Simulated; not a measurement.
## Sb (honeycomb multilayer): the gap up the ladder of methods

What gap does each level of theory give for Sb (honeycomb multilayer), and in what time?

Method: density functionals, hybrids and G0W0, plane waves, PAW.

This is a report of a sequence of runs, with most program output left out.

## 1. Starting point

The cell holds 4 atoms: 4 Sb. Its edges and angles: a = 4.078 Å, b = 4.078 Å, c = 37.800 Å, α = 90.0°, β = 90.0°, γ = 120.0°. Regions: layer 1 (Sb-hc), 2 atoms (2 Sb); layer 2 (Sb-hc), 2 atoms (2 Sb). Vacuum lies along c.

The structure was relaxed with PBE-D3(BJ). The runs that relaxed it are not among those shown. Spin-orbit coupling is left out unless a step names it. The Coulomb interaction is cut off across the vacuum.

The logs state that the PAW files were generated under PBE.

## 2. PBE on the 6×6×1 mesh

Levels along a band path and on the mesh show where this functional puts the band edges.

This step: DFT, PBE, plane waves, PAW; PAW set soft_1.

input.yaml

```yaml
crystal:
  lattice:
    - [4.078463948, 0.0, 0.0]
    - [-2.039231974, 3.5320533874, 0.0]
    - [0.0, 0.0, 37.8]
  atoms:
    - { symbol: Sb, position: [0.3333333333, 0.6666666667, 0.4468740392] }
    - { symbol: Sb, position: [0.6666666667, 0.3333333333, 0.4033444523] }
    - { symbol: Sb, position: [0.6666666667, 0.3333333333, 0.5966555477] }
    - { symbol: Sb, position: [0.3333333333, 0.6666666667, 0.5531259608] }
  periodic: [true, true, false]
kpoints:
  mp_grid: { grid: [6, 6, 1] }
  band_path:
    path:
      - [0, 0, 0]
      - [0.5, 0, 0]
      - [0.3333333333333, 0.3333333333333, 0]
      - [0, 0, 0]
    npoints: 10
hamiltonian:
  xc: pbe
  pseudopotentials: { kind: paw, paw: { folder: soft_1 } }
scf:
  occupations: { method: fermi_dirac, width: 0.02 }
  n_extra_bands: 5
output:
  eigenvalues: true
  write_density: true
  write_potential: true
  elf: true
  volumetric_format: npy
```

The run is started by

```console
dft run input.yaml --threads 4 --pin off --max-ram 17510MiB --backend cpu --events-out ev --progress --plain --runs-dir out
```

It took 9.4 s on 4 threads of Arm Neoverse V1, shared host; peak memory 0.9 GiB.

Numbers from this step:

- filled bands: 30
- gap: 0.9153 eV
- valence top at: Γ
- conduction bottom at: k = (0.000, 0.333, 0.000)
- least direct gap: 1.352 eV
- cell height: 37.8 Å
- thickness between outer atoms: 7.307 Å
- ionisation potential (top face): 4.716 eV
- electron affinity (top face): 3.801 eV

Over mesh and path the gap is 0.915 eV, from k = Γ to k = (0.000, 0.333, 0.000). The least direct gap found is 1.352 eV, at k = (0.250, 0.000, 0.000). The program's warnings for this run: xc potential rough in thin density.

## 3. PBE+SOC on the 6×6×1 mesh

This run has two-component orbitals with spin-orbit coupling.

This step: DFT, PBE with spin-orbit coupling, plane waves, PAW; PAW set soft_1.

input.yaml, the sections that differ from step 2:

```yaml
kpoints:
  mp_grid: { grid: [6, 6, 1] }
  band_path:
    path:
      - [0.0, 0.0, 0.0]
      - [0.5, 0.0, 0.0]
      - [0.3333333333, 0.3333333333, 0.0]
      - [0.0, 0.3333333333, 0.0]
      - [0.25, 0.0, 0.0]
    npoints: 1
hamiltonian:
  xc: pbe
  pseudopotentials: { kind: paw_fr, paw: { folder: soft_1 } }
scf:
  occupations: { method: fermi_dirac, width: 0.02 }
  n_extra_bands: 10
magnetization:
  noncollinear: true
  spin_orbit: true
# crystal, output: as in step 2
```

The job ended after 37 s (4 threads; peak memory 2.6 GiB).

Numbers from this step:

* gap: 0.6440 eV
* valence top at: Γ
* conduction bottom at: k = (0.000, 0.333, 0.000)
* least direct gap: 1.180 eV
* cell height: 37.8 Å
* thickness between outer atoms: 7.307 Å
* ionisation potential (top face): 4.441 eV
* electron affinity (top face): 3.797 eV

Over mesh and listed points the gap is 0.644 eV, from k = Γ to k = (0.000, 0.333, 0.000). The least direct gap found is 1.180 eV, at k = Γ. PBE+SOC against PBE: 0.644 − 0.915 = −0.271 eV, with the same mesh, set of files (read in its fully relativistic form for the spin-orbit run) and cutoff, and both edges at the same k points. The spin-orbit run sees mesh and listed points alone, so its gap is an upper bound: the coupling can move an edge off these points, the more so as this crystal has no centre of inversion, and the change over the zone, its sign included where it is small, is not known. The program's warnings for this run: xc potential rough in thin density.

## 4. HSE06 on the 3×3×1 mesh

HSE06 mixes in a quarter of exact exchange at short range.

This step: DFT, HSE06, plane waves, PAW; PAW set soft_1.

Changes to input.yaml since step 3:

```diff
@@ -12,3 +12,3 @@
 kpoints:
-  mp_grid: { grid: [6, 6, 1] }
+  mp_grid: { grid: [3, 3, 1] }
   band_path:
@@ -22,15 +22,8 @@
 hamiltonian:
-  xc: pbe
-  pseudopotentials: { kind: paw_fr, paw: { folder: soft_1 } }
+  xc: hse06
+  pseudopotentials: { kind: paw, paw: { folder: soft_1 } }
 scf:
-  occupations: { method: fermi_dirac, width: 0.02 }
-  n_extra_bands: 10
-magnetization:
-  noncollinear: true
-  spin_orbit: true
+  occupations: { method: fixed }
+  n_extra_bands: 5
 output:
   eigenvalues: true
-  write_density: true
-  write_potential: true
-  elf: true
-  volumetric_format: npy
```

Run time: 88 s. Hardware: 4 threads; peak memory 3.7 GiB; 5.5 min of CPU time.

This step gave:

```
gap                             : 1.468 eV
valence top at                  : Γ
conduction bottom at            : k = (0.000, 0.333, 0.000)
least direct gap                : 1.865 eV
ionisation potential (top face) : 4.978 eV
electron affinity (top face)    : 3.510 eV
exact-exchange fraction         : 0.25
```

Over mesh and listed points the gap is 1.468 eV, from k = Γ to k = (0.000, 0.333, 0.000). The least direct gap found is 1.865 eV, at k = (0.250, 0.000, 0.000). HSE06 against PBE: 1.468 − 0.915 = +0.553 eV. The runs also differ in mesh (6×6×1 and 3×3×1), so how much of this comes from the functional alone is not known.

## 5. G0W0@PBE, 3×3×1 mesh, 647 empty bands, screening to 65 eV, PAW set soft_1 files

G0W0 replaces the xc potential by a self-energy built once from the orbitals of the start. Levels are corrected in the window of bands that the input names, at points of the mesh.

This step: G0W0 on PBE, plane waves, PAW; PAW set soft_1.

Changes to input.yaml since step 4:

```diff
@@ -13,12 +13,4 @@
   mp_grid: { grid: [3, 3, 1] }
-  band_path:
-    path:
-      - [0.0, 0.0, 0.0]
-      - [0.5, 0.0, 0.0]
-      - [0.3333333333, 0.3333333333, 0.0]
-      - [0.0, 0.3333333333, 0.0]
-      - [0.25, 0.0, 0.0]
-    npoints: 1
 hamiltonian:
-  xc: hse06
+  xc: pbe
   pseudopotentials: { kind: paw, paw: { folder: soft_1 } }
@@ -26,4 +18,8 @@
   occupations: { method: fixed }
-  n_extra_bands: 5
-output:
-  eigenvalues: true
+  convergence: { dr2_threshold: 1.0e-10 }
+gw:
+  n_empty_bands: 647
+  ecut_chi: 65.0
+  qp_bands: [v2, c2]
+  qp_kpoints: band_edges
+  screening: { model: contour_deformation }
```

Elapsed: 3.9 min, on 4 threads; peak memory 6.6 GiB; 15 min of CPU time.

This step gave:

| Property | Result |
| --- | --- |
| bands summed | 677 |
| plane waves in the screening matrix | 667 |
| G0W0 gap over the corrected points | 1.104 eV |
| k of the valence top | 0, 0, 0 |
| k of the conduction bottom | 0, 0.3333, 0 |
| starting gap on the mesh | 0.8917 eV |
| Z at the valence top | 0.7169 |
| Z at the conduction bottom | 0.7327 |
| least direct G0W0 gap over the corrected points | 1.732 eV |

Over all 3 irreducible mesh points the G0W0 gap is 1.104 eV, from k = Γ to k = (0.000, 0.333, 0.000). The PBE gap of this run on the mesh is 0.892 eV. The two states that bound the G0W0 gap lie that far apart at the start, so the correction of the gap is 1.104 − 0.892 = +0.212 eV.

## 6. The ladder

Each gap is the least one over the points named; times are wall times on shared hosts, not benchmarks. A G0W0 time includes the run's own self-consistent start. Runs with listed points see these and the mesh alone, so an edge that moves elsewhere is missed. Rows marked * are further runs, not shown as steps, whose inputs differ from the G0W0 step on the same start in the columns given; solver thresholds can differ too.

```csv
level,mesh,"files, cutoff","bands summed, screening",points,gap (eV),valence top,conduction bottom,least direct gap (eV),time
PBE,6×6×1,"soft_1 PAW, 420 eV",-,mesh and path,0.915,Γ,"(0.000, 0.333, 0.000)",1.352,9.4 s
PBE+SOC,6×6×1,"soft_1 PAW, 420 eV",-,mesh and listed points,0.644,Γ,"(0.000, 0.333, 0.000)",1.180,37 s
HSE06,3×3×1,"soft_1 PAW, 420 eV",-,mesh and listed points,1.468,Γ,"(0.000, 0.333, 0.000)",1.865,88 s
G0W0@PBE*,3×3×1,"soft_1 PAW, 420 eV","297, 36 eV",all 3 irreducible mesh points,0.929,Γ,"(0.000, 0.333, 0.000)",1.616,43 s
G0W0@PBE,3×3×1,"soft_1 PAW, 420 eV","677, 65 eV",all 3 irreducible mesh points,1.104,Γ,"(0.000, 0.333, 0.000)",1.732,3.9 min
```

## 7. Summary of results

| Quantity | Value |
| --- | --- |
| PBE, over mesh and path | 0.915 eV |
| PBE+SOC, over mesh and listed points | 0.644 eV |
| HSE06, over mesh and listed points | 1.468 eV |
| G0W0@PBE (677 bands, 3×3×1), over all 3 irreducible mesh points | 1.104 eV |
| known limits | finite bands, screening cutoff and k mesh; no spin-orbit coupling in G0W0; screening cutoff under 40 eV in some runs |

**Reading.** The rows run from 0.644 eV (PBE+SOC) to 1.468 eV (HSE06). They differ in mesh, bands and screening cutoff of G0W0 and the points over which the gap was sought as well as in level, so only pairs that share these are like for like. PBE+SOC against PBE: 0.644 − 0.915 = −0.271 eV, with the same mesh, set of files (read in its fully relativistic form for the spin-orbit run) and cutoff, and both edges at the same k points. The spin-orbit run sees mesh and listed points alone, so its gap is an upper bound: the coupling can move an edge off these points, the more so as this crystal has no centre of inversion, and the change over the zone, its sign included where it is small, is not known. G0W0@PBE (677 bands, 3×3×1) moves the gap of its own start on the mesh by 1.104 − 0.892 = +0.212 eV, between the same two levels. Both edges that PBE shows over mesh and path lie at k points where levels were corrected. Levels at other points were not corrected, so a lower G0W0 gap elsewhere in the zone is not ruled out. What spin-orbit coupling does to the G0W0 levels was not computed, so no sum with the G0W0 gap is formed. For G0W0@PBE: from 297 bands and 36 eV to 677 bands and 65 eV the gap moves by 1.104 − 0.929 = +0.175 eV; bands and screening cutoff rise together, so their parts are not told apart. Two runs can't test a law of convergence, so the limit is not known. The G0W0 runs are scalar-relativistic. No pair of G0W0 runs that differ in the mesh alone is shown (3×3×1 is a supercell whose nearest images lie 12 Å apart), so the error from the mesh is not known here. G0W0 is shown with one set of atomic data (soft_1 PAW), so the error from the files is not known here. A screening cutoff under 40 eV is crude: G0W0@PBE with 297 bands at 36 eV.

[Paths, hosts, dates, memory and timing lines, banners, echoed tables and standing remarks are left out of the program output.]

[Logs are printed without paths, hosts, clocks, repeated set-up lines and the standing remarks that a program may print on its own settings, such as how far it seeks lower states.]

[Runs of the session that timed out or met a known fault of the program may be left out.]

[Cells called generated may have been cut or substituted from an entry of the Crystallography Open Database or the Materials Project.]

[Hosts, paths, dates, database ids (printed as entryN), source tags and the programs' standing remarks are cut or masked in the printed files.]
